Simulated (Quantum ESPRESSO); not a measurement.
**Strain and the band edges of GeCl2 (invented, CdI2 type)**

Wanted: volume and shear deformation potentials of GeCl2 (invented, CdI2 type), with elastic constants from the same runs. The cell was relaxed beforehand at this level; its volume lies 15.0 % over that of the starting entry.

Program: Quantum ESPRESSO 7.5. Level of theory: DFT PBEsol, scalar-relativistic, plane waves, GBRV ultrasoft pseudopotentials. Results are calculated unless marked as measured.

Most raw output is cut from this account.

## (1) The structure

The structure is trigonal, space group P-3m1 (No. 164). Conventional cell: a = 3.851 Å, b = 3.851 Å, c = 6.237 Å, α = 90.00°, β = 90.00°, γ = 120.00°. Nearest to Ge lie 6 Cl at 2.66 Å. Cl has 3 Ge at 2.66 Å nearest. Farther neighbours and most contacts between anions are not listed.

## (2) Ground state

The self-consistent density of the unstrained cell, on which its band runs build.

The input, scf.in:

```
&CONTROL
  calculation = 'scf'
  prefix      = 'x'
  outdir      = './tmp'
  pseudo_dir  = './pseudo'
  tprnfor     = .true.
  tstress     = .true.
/
&SYSTEM
  ibrav       = 0
  nat         = 3
  ntyp        = 2
  ecutwfc     = 45.0
  ecutrho     = 270.0
  occupations = 'fixed'
  nbnd        = 16
/
&ELECTRONS
  conv_thr         = 1.0d-12
  mixing_beta      = 0.7
  electron_maxstep = 100
/
ATOMIC_SPECIES
 Ge     72.6300  Ge.upf
 Cl     35.4500  Cl.upf
CELL_PARAMETERS angstrom
     3.851353676    0.000000000    0.000000000
    -1.925676838    3.335370122    0.000000000
     0.000000000    0.000000000    6.236632778
ATOMIC_POSITIONS crystal
 Ge     0.000000000   0.000000000   0.000000000
 Cl     0.333333333   0.666666667   0.235286238
 Cl     0.666666667   0.333333333   0.764713762
K_POINTS automatic
 9 9 4 0 0 0
```

Started as:

```bash
$ OMP_NUM_THREADS=1 mpirun -n 4 pw.x -nk 4 -in scf.in > scf.out
```

The job ended after 10 s (4 MPI ranks of Arm Neoverse V2, shared host; peak memory 0.1 GiB; 41 s of CPU time).

This step gave:

```
free energy                  : -3806.3777 eV
energy per atom              : -1268.7926 eV
volume per atom              : 26.70 Å³
pressure                     : -0.04133 GPa
gap on the ground-state mesh : 2.342 eV
```

At this level the gap is 2.34 eV on the k-mesh of the self-consistent run, which can miss the band edges.

## (3) Curvature at the band edges

The curvature is taken from levels at small steps around each extremum, in 13 directions and at two step lengths.

The input, bands.in:

```
&CONTROL
  verbosity = 'high'
  calculation = 'bands'
  prefix      = 'x'
  outdir      = './tmp'
  pseudo_dir  = './pseudo'
/
&SYSTEM
  nbnd = 23
  ibrav       = 0
  nat         = 3
  ntyp        = 2
  ecutwfc     = 45.0
  ecutrho     = 270.0
  occupations = 'fixed'
/
&ELECTRONS
  diago_full_acc = .true.
  diago_thr_init = 1.0d-9
  conv_thr         = 1.0d-12
  mixing_beta      = 0.7
  electron_maxstep = 100
/
ATOMIC_SPECIES
 Ge     72.6300  Ge.upf
 Cl     35.4500  Cl.upf
CELL_PARAMETERS angstrom
     3.851353676    0.000000000    0.000000000
    -1.925676838    3.335370122    0.000000000
     0.000000000    0.000000000    6.236632778
ATOMIC_POSITIONS crystal
 Ge     0.000000000   0.000000000   0.000000000
 Cl     0.333333333   0.666666667   0.235286238
 Cl     0.666666667   0.333333333   0.764713762
K_POINTS crystal
 159
   0.000000000  0.000000000 -0.500000000 1
   0.024518479 -0.012259240 -0.500000000 1
   0.000000000  0.021233626 -0.500000000 1
   0.000000000  0.000000000 -0.460296363 1
   0.017337183  0.006345849 -0.500000000 1
   0.017337183 -0.023683032 -0.500000000 1
   0.017337183 -0.008668591 -0.471925289 1
   0.017337183 -0.008668591 -0.528074711 1
      [... 151 more points cut here ...]
```

Started as:

```bash
$ OMP_NUM_THREADS=1 mpirun -n 4 pw.x -nk 4 -in bands.in > bands.out
```

It took 24 s on 4 MPI ranks; peak memory 0.09 GiB.

This step gave:

- gap: 2.342 eV
- least direct gap at the extrema: 2.724 eV

Principal masses from central differences at 0.008 and 0.03 1/Å; none where several bands meet, where no mass tensor could be fitted or where the gap at the point is too small for a parabola; 0.04 and 0.08 1/Å away from Γ, extrapolated to zero step, since the plane-wave count jumps with k; further search points (duplicates, points on the flank of a listed extremum, points without a mass tensor) are left out. Band extrema:

```
      band  point      k1      k2   k3  valleys in the zone  degeneracy  E - E_VBM (eV)  direct gap there (eV)  m1 (m_e)  m2 (m_e)  m3 (m_e)  DOS mass of one valley (m_e)  conductivity mass (m_e)  non-parabolicity (1/eV)
conduction      A       0       0  0.5                    1           1           2.342                  2.724     0.345     0.345      2.62                         0.678                    0.486                        -
   valence      H  0.3333  0.3333  0.5                    2           1               0                  4.261      1.22      1.22      1.63                          1.34                     1.33                        -
```

The refined gap is 2.342 eV, within a few meV of the value on the ground-state mesh.

## (4) Ground state of the strained cell: uniform, +1 %

Uniform scaling of the cell gives the volume potentials and the stiffness against it.

The cell differs from the one that the last finished run ended in (a 3.851 → 3.890 Å, b 3.851 → 3.890 Å, c 6.237 → 6.299 Å).

The input, relax.in:

```
&CONTROL
  calculation   = 'relax'
  prefix        = 'x'
  outdir        = './tmp'
  pseudo_dir    = './pseudo'
  tprnfor       = .true.
  tstress       = .true.
  forc_conv_thr = 1.5d-04
  etot_conv_thr = 1.0d-06
  nstep         = 40
/
&SYSTEM
  ibrav       = 0
  nat         = 3
  ntyp        = 2
  ecutwfc     = 45.0
  ecutrho     = 270.0
  occupations = 'fixed'
  nbnd        = 16
/
&ELECTRONS
  conv_thr         = 1.0d-10
  mixing_beta      = 0.7
  electron_maxstep = 100
/
&IONS
/
ATOMIC_SPECIES
 Ge     72.6300  Ge.upf
 Cl     35.4500  Cl.upf
CELL_PARAMETERS angstrom
     3.889867213    0.000000000    0.000000000
    -1.944933606    3.368723823    0.000000000
     0.000000000    0.000000000    6.298999106
ATOMIC_POSITIONS crystal
 Ge     0.000000000   0.000000000   0.000000000
 Cl     0.333333333   0.666666667   0.235286238
 Cl     0.666666667   0.333333333   0.764713762
K_POINTS automatic
 6 6 4 0 0 0
```

Started as:

```bash
$ OMP_NUM_THREADS=1 mpirun -n 4 pw.x -nk 4 -in relax.in > relax.out
```

Elapsed: 32 s, on 4 MPI ranks; peak memory 0.15 GiB.

Step by step:

```
step  energy less that of the first step (eV)  largest force (eV/Å)
   1                                   0.0000                0.1697
   2                                  -0.0011                0.1530
   3                                  -0.0022                0.1346
   4                                  -0.0036                0.1069
   5                                  -0.0051                0.0650
   6                                  -0.0060                0.0017
   7                                  -0.0060                0.0001
```

The atoms that moved most (Å):

```
atom     dx     dy      dz  length
 Cl2  0.000  0.000  -0.035   0.035
 Cl3  0.000  0.000   0.035   0.035
```

Final coordinates:

```
CELL_PARAMETERS angstrom
3.88987 0.00000 0.00000
-1.94493 3.36872 0.00000
0.00000 0.00000 6.29900
ATOMIC_POSITIONS crystal
Ge 0.00000 0.00000 0.00000
Cl 0.33333 0.66667 0.22972
Cl 0.66667 0.33333 0.77028
```

The relaxation ends 2.0 meV an atom lower, with a largest force of 6.3e-5 eV/Å.

## (5) Strained cell: uniform, +1 %

The levels at the band extrema in this cell.

The input, bands.in:

```
&CONTROL
  verbosity = 'high'
  calculation   = 'bands'
  prefix        = 'x'
  outdir        = './tmp'
  pseudo_dir    = './pseudo'
/
&SYSTEM
  nbnd = 20
  ibrav       = 0
  nat         = 3
  ntyp        = 2
  ecutwfc     = 45.0
  ecutrho     = 270.0
  occupations = 'fixed'
/
&ELECTRONS
  diago_full_acc = .true.
  diago_thr_init = 1.0d-9
  conv_thr         = 1.0d-10
  mixing_beta      = 0.7
  electron_maxstep = 100
/
ATOMIC_SPECIES
 Ge     72.6300  Ge.upf
 Cl     35.4500  Cl.upf
CELL_PARAMETERS angstrom
     3.889867213    0.000000000    0.000000000
    -1.944933606    3.368723823    0.000000000
     0.000000000    0.000000000    6.298999106
ATOMIC_POSITIONS crystal
 Ge     0.000000000   0.000000000   0.000000000
 Cl     0.333333333   0.666666667   0.229719563
 Cl     0.666666667   0.333333333   0.770280437
K_POINTS crystal
 2
   0.000000000  0.000000000  0.500000000 1
   0.333333333  0.333333333  0.500000000 1
```

Started as:

```bash
$ OMP_NUM_THREADS=1 mpirun -n 4 pw.x -nk 4 -in bands.in > bands.out
```

It took 1.5 s on 4 MPI ranks; peak memory 0.15 GiB.

From the highest filled level of the list; bands 1 to 14 are filled. Levels at the listed points:

```
    k1      k2   k3  band 12 (eV)  band 13 (eV)  band 14 (eV)  band 15 (eV)  band 16 (eV)  band 17 (eV)
     0       0  0.5        -1.974        -1.974       -0.4882         2.289         3.818         3.818
0.3333  0.3333  0.5        -1.849        -1.849             0         4.352         4.352         4.895
```

## (6) Ground state of the strained cell: uniform, -1 %

The opposite sign, so that central differences cancel the even orders.

The cell differs from the one that the last finished run ended in (a 3.890 → 3.813 Å, b 3.890 → 3.813 Å, c 6.299 → 6.174 Å).

relax.in: that of step 4 with these lines changed.

```diff
@@ -31,5 +31,5 @@
 CELL_PARAMETERS angstrom
-     3.889867213    0.000000000    0.000000000
-    -1.944933606    3.368723823    0.000000000
-     0.000000000    0.000000000    6.298999106
+     3.812840139    0.000000000    0.000000000
+    -1.906420070    3.302016421    0.000000000
+     0.000000000    0.000000000    6.174266450
 ATOMIC_POSITIONS crystal
```

Started as:

```bash
$ OMP_NUM_THREADS=1 mpirun -n 4 pw.x -nk 4 -in relax.in > relax.out
```

Wall time 30 s (4 MPI ranks); peak memory 0.15 GiB; 2 min of CPU time.

Step by step:

```
step  energy less that of the first step (eV)  largest force (eV/Å)
   1                                   0.0000                0.1867
   2                                  -0.0014                0.1657
   3                                  -0.0027                0.1429
   4                                  -0.0043                0.1088
   5                                  -0.0058                0.0578
   6                                  -0.0065                0.0006
   7                                  -0.0065                0.0000
```

The atoms that moved most (Å):

```
atom     dx     dy      dz  length
 Cl2  0.000  0.000   0.035   0.035
 Cl3  0.000  0.000  -0.035   0.035
```

Final coordinates:

```cif
data_structure
_symmetry_space_group_name_H-M 'P 1'
_symmetry_Int_Tables_number 1
_cell_length_a 3.8128
_cell_length_b 3.8128
_cell_length_c 6.1743
_cell_angle_alpha 90.000
_cell_angle_beta 90.000
_cell_angle_gamma 120.000
_cell_volume 77.73
loop_
_atom_site_label
_atom_site_type_symbol
_atom_site_fract_x
_atom_site_fract_y
_atom_site_fract_z
_atom_site_occupancy
Ge1 Ge 0.00000 0.00000 0.00000 1
Cl2 Cl 0.33333 0.66667 0.24092 1
Cl3 Cl 0.66667 0.33333 0.75908 1
```

The relaxation ends 2.2 meV an atom lower, with a largest force of 1.4e-5 eV/Å.

## (7) Strained cell: uniform, -1 %

bands.in: that of step 5 with these lines changed.

```diff
@@ -27,9 +27,9 @@
 CELL_PARAMETERS angstrom
-     3.889867213    0.000000000    0.000000000
-    -1.944933606    3.368723823    0.000000000
-     0.000000000    0.000000000    6.298999106
+     3.812840139    0.000000000    0.000000000
+    -1.906420070    3.302016421    0.000000000
+     0.000000000    0.000000000    6.174266450
 ATOMIC_POSITIONS crystal
  Ge     0.000000000   0.000000000   0.000000000
- Cl     0.333333333   0.666666667   0.229719563
- Cl     0.666666667   0.333333333   0.770280437
+ Cl     0.333333333   0.666666667   0.240924373
+ Cl     0.666666667   0.333333333   0.759075627
 K_POINTS crystal
```

Started as:

```bash
$ OMP_NUM_THREADS=1 mpirun -n 4 pw.x -nk 4 -in bands.in > bands.out
```

Run time: 1.4 s. Hardware: 4 MPI ranks; peak memory 0.15 GiB.

From the highest filled level of the list; bands 1 to 14 are filled. Levels at the listed points:

```
    k1      k2   k3  band 12 (eV)  band 13 (eV)  band 14 (eV)  band 15 (eV)  band 16 (eV)  band 17 (eV)
     0       0  0.5        -1.937        -1.937       -0.2681         2.401          3.92          3.92
0.3333  0.3333  0.5        -1.942        -1.942             0          4.16          4.16         4.988
```

## (8) Ground state of the strained cell: along x, +1 %

A stretch along x gives the potentials and stresses for that axis.

The cell differs from the one that the last finished run ended in (a 3.813 → 3.890 Å, b 3.813 → 3.861 Å, c 6.174 → 6.237 Å, γ 120.0 → 120.2°).

relax.in: that of step 6 with these lines changed.

```diff
@@ -31,5 +31,5 @@
 CELL_PARAMETERS angstrom
-     3.812840139    0.000000000    0.000000000
-    -1.906420070    3.302016421    0.000000000
-     0.000000000    0.000000000    6.174266450
+     3.889867213    0.000000000    0.000000000
+    -1.944933606    3.335370122    0.000000000
+     0.000000000    0.000000000    6.236632778
 ATOMIC_POSITIONS crystal
```

Started as:

```bash
$ OMP_NUM_THREADS=1 mpirun -n 4 pw.x -nk 4 -in relax.in > relax.out
```

The job ended after 58 s (4 MPI ranks; peak memory 0.15 GiB).

Step by step:

```
step  energy less that of the first step (eV)  largest force (eV/Å)
   1                                   0.0000                0.0552
   2                                  -0.0001                0.0501
   3                                  -0.0002                0.0442
   4                                  -0.0004                0.0355
   5                                  -0.0005                0.0227
   6                                  -0.0007                0.0062
   7                                  -0.0007                0.0054
   8                                  -0.0007                0.0050
   9                                  -0.0007                0.0042
```

The atoms that moved most (Å):

```
atom     dx      dy      dz  length
 Cl2  0.000   0.006  -0.011   0.012
 Cl3  0.000  -0.006   0.011   0.012
```

The relaxed structure:

```
CELL_PARAMETERS angstrom
3.88987 0.00000 0.00000
-1.94493 3.33537 0.00000
0.00000 0.00000 6.23663
ATOMIC_POSITIONS crystal
Ge 0.00000 0.00000 0.00000
Cl 0.33421 0.66842 0.23355
Cl 0.66579 0.33158 0.76645
```

The relaxation ends 0.2 meV an atom lower, with a largest force of 0.0042 eV/Å.

## (9) Strained cell: along x, +1 %

bands.in: that of step 7 with these lines changed.

```diff
@@ -27,9 +27,9 @@
 CELL_PARAMETERS angstrom
-     3.812840139    0.000000000    0.000000000
-    -1.906420070    3.302016421    0.000000000
-     0.000000000    0.000000000    6.174266450
+     3.889867213    0.000000000    0.000000000
+    -1.944933606    3.335370122    0.000000000
+     0.000000000    0.000000000    6.236632778
 ATOMIC_POSITIONS crystal
  Ge     0.000000000   0.000000000   0.000000000
- Cl     0.333333333   0.666666667   0.240924373
- Cl     0.666666667   0.333333333   0.759075627
+ Cl     0.334208815   0.668417631   0.233545847
+ Cl     0.665791185   0.331582369   0.766454153
 K_POINTS crystal
```

Started as:

```bash
$ OMP_NUM_THREADS=1 mpirun -n 4 pw.x -nk 4 -in bands.in > bands.out
```

It took 1.5 s on 4 MPI ranks; peak memory 0.15 GiB; 5.7 s of CPU time.

From the highest filled level of the list; bands 1 to 14 are filled. Levels at the listed points:

```
    k1      k2   k3  band 12 (eV)  band 13 (eV)  band 14 (eV)  band 15 (eV)  band 16 (eV)  band 17 (eV)
     0       0  0.5        -1.987         -1.96       -0.4317         2.306         3.814         3.855
0.3333  0.3333  0.5         -1.88        -1.865             0         4.282         4.314         4.913
```

## (10) Ground state of the strained cell: along x, -1 %

The cell differs from the one that the last finished run ended in (a 3.890 → 3.813 Å, b 3.861 → 3.842 Å, γ 120.2 → 119.8°).

relax.in: that of step 8 with these lines changed.

```diff
@@ -31,4 +31,4 @@
 CELL_PARAMETERS angstrom
-     3.889867213    0.000000000    0.000000000
-    -1.944933606    3.335370122    0.000000000
+     3.812840139    0.000000000    0.000000000
+    -1.906420070    3.335370122    0.000000000
      0.000000000    0.000000000    6.236632778
```

Started as:

```bash
$ OMP_NUM_THREADS=1 mpirun -n 4 pw.x -nk 4 -in relax.in > relax.out
```

The job ended after 57 s (4 MPI ranks; peak memory 0.15 GiB; 3.8 min of CPU time).

The steps of the relaxation:

```
step  energy less that of the first step (eV)  largest force (eV/Å)
   1                                   0.0000                0.0606
   2                                  -0.0001                0.0543
   3                                  -0.0003                0.0475
   4                                  -0.0005                0.0374
   5                                  -0.0006                0.0225
   6                                  -0.0007                0.0059
   7                                  -0.0007                0.0055
   8                                  -0.0007                0.0050
   9                                  -0.0008                0.0042
```

The atoms that moved most (Å):

```
atom     dx      dy      dz  length
 Cl3  0.000   0.006  -0.011   0.012
 Cl2  0.000  -0.006   0.011   0.012
```

Final coordinates:

```
Ge Cl
1.0
     3.81284    0.00000    0.00000
    -1.90642    3.33537    0.00000
     0.00000    0.00000    6.23663
Ge Cl
1 2
Direct
  0.00000 0.00000 0.00000
  0.33245 0.66489 0.23705
  0.66755 0.33511 0.76295
```

The relaxation ends 0.3 meV an atom lower, with a largest force of 0.0042 eV/Å.

## (11) Strained cell: along x, -1 %

bands.in: that of step 9 with these lines changed.

```diff
@@ -27,4 +27,4 @@
 CELL_PARAMETERS angstrom
-     3.889867213    0.000000000    0.000000000
-    -1.944933606    3.335370122    0.000000000
+     3.812840139    0.000000000    0.000000000
+    -1.906420070    3.335370122    0.000000000
      0.000000000    0.000000000    6.236632778
@@ -32,4 +32,4 @@
  Ge     0.000000000   0.000000000   0.000000000
- Cl     0.334208815   0.668417631   0.233545847
- Cl     0.665791185   0.331582369   0.766454153
+ Cl     0.332445641   0.664891283   0.237050457
+ Cl     0.667554359   0.335108717   0.762949543
 K_POINTS crystal
```

Started as:

```bash
$ OMP_NUM_THREADS=1 mpirun -n 4 pw.x -nk 4 -in bands.in > bands.out
```

Run time: 1.5 s. Hardware: 4 MPI ranks; peak memory 0.15 GiB.

From the highest filled level of the list; bands 1 to 14 are filled. Levels at the listed points:

```
    k1      k2   k3  band 12 (eV)  band 13 (eV)  band 14 (eV)  band 15 (eV)  band 16 (eV)  band 17 (eV)
     0       0  0.5        -1.954        -1.924       -0.3287          2.38         3.884         3.926
0.3333  0.3333  0.5        -1.927        -1.913             0         4.203         4.239         4.976
```

## (12) Ground state of the strained cell: along z, +1 %

A stretch along z gives the potentials and stresses for that axis.

The cell differs from the one that the last finished run ended in (a 3.813 → 3.851 Å, b 3.842 → 3.851 Å, c 6.237 → 6.299 Å, γ 119.8 → 120.0°).

relax.in: that of step 10 with these lines changed.

```diff
@@ -31,5 +31,5 @@
 CELL_PARAMETERS angstrom
-     3.812840139    0.000000000    0.000000000
-    -1.906420070    3.335370122    0.000000000
-     0.000000000    0.000000000    6.236632778
+     3.851353676    0.000000000    0.000000000
+    -1.925676838    3.335370122    0.000000000
+     0.000000000    0.000000000    6.298999106
 ATOMIC_POSITIONS crystal
```

Started as:

```bash
$ OMP_NUM_THREADS=1 mpirun -n 4 pw.x -nk 4 -in relax.in > relax.out
```

It took 29 s on 4 MPI ranks; peak memory 0.15 GiB.

The relaxation ends 0.3 meV an atom lower, with a largest force of 2.4e-5 eV/Å.

## (13) Strained cell: along z, +1 %

bands.in: that of step 11 with these lines changed.

```diff
@@ -27,9 +27,9 @@
 CELL_PARAMETERS angstrom
-     3.812840139    0.000000000    0.000000000
-    -1.906420070    3.335370122    0.000000000
-     0.000000000    0.000000000    6.236632778
+     3.851353676    0.000000000    0.000000000
+    -1.925676838    3.335370122    0.000000000
+     0.000000000    0.000000000    6.298999106
 ATOMIC_POSITIONS crystal
  Ge     0.000000000   0.000000000   0.000000000
- Cl     0.332445641   0.664891283   0.237050457
- Cl     0.667554359   0.335108717   0.762949543
+ Cl     0.333333333   0.666666667   0.233066942
+ Cl     0.666666667   0.333333333   0.766933058
 K_POINTS crystal
```

Started as:

```bash
$ OMP_NUM_THREADS=1 mpirun -n 4 pw.x -nk 4 -in bands.in > bands.out
```

Elapsed: 1.4 s, on 4 MPI ranks; peak memory 0.15 GiB.

From the highest filled level of the list; bands 1 to 14 are filled. Levels at the listed points:

```
    k1      k2   k3  band 12 (eV)  band 13 (eV)  band 14 (eV)  band 15 (eV)  band 16 (eV)  band 17 (eV)
     0       0  0.5        -1.946        -1.946        -0.392         2.357         3.884         3.884
0.3333  0.3333  0.5        -1.901        -1.901             0         4.282         4.282         4.961
```

[end of part 1 of 2]

[Launcher and loader lines and one remark on files are left out of these logs.]

[Logs are printed without paths, hosts, clocks, repeated set-up lines and the standing remarks that a program may print on its own settings, such as how far it seeks lower states.]

[Hosts, paths, dates, database ids (printed as entryN), source tags and the programs' standing remarks are cut or masked in the printed files.]
